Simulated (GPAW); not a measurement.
Computed results, one entry a study.

Ballistic transport through a Ge chain with one Se atom in line, cheap and dear. The cell holds 11 atoms: 10 Ge and 1 Se. Cell: a = 9.000 Å, b = 9.000 Å, c = 25.703 Å, α = 90.0°, β = 90.0°, γ = 90.0°. Regions: left lead, 5 atoms (5 Ge); channel, 1 atom (1 Se); right lead, 5 atoms (5 Ge). Vacuum lies along a and b. The structure is stacked along c, and the current runs across the ab planes. The calculation used GPAW LCAO, PAW setups; Landauer transmission from Green's functions with principal layers (ASE), zero bias (and 1 further level or step) in GPAW 26.7.0, with DZP basis, PBE, grid spacing 0.2 Å, smearing width 0.1 eV, energies (-3, 3, 0.075) eV, broadening 0.0001 eV, 1×1×3 SCF mesh, 16 k-points along the leads, period 7.05 Å, temperature 77 K, bias (0.1, 0.2, 0.5, 1, 1.5, 2) V in one of its runs. The conductance is 2.56 G₀. The transmission at the Fermi level, mean of the spins is 2.56, the thermopower is about 0 (under 1.5 μV/K) and the open channels of the lead there are 3. It took 6 runs, 4.1 min in all on 1 thread of Arm Neoverse N1, shared host (the runs of this entry). In the dzp basis the junction conducts 2.56 G₀ at 77 K, with T = 2.56 a spin at the Fermi level; the sz basis reaches that conductance within 10 %. The scatterer reflects about 15 % of the incoming channels at the Fermi level. The geometry was built from estimated bond lengths and not relaxed, so the numbers describe this model structure. The currents use the zero-bias T(E) throughout, which holds only while the bias is small against the distance to the nearest feature.

[Hosts, paths, dates, database ids (printed as entryN), source tags and the programs' standing remarks are cut or masked in the printed files.]
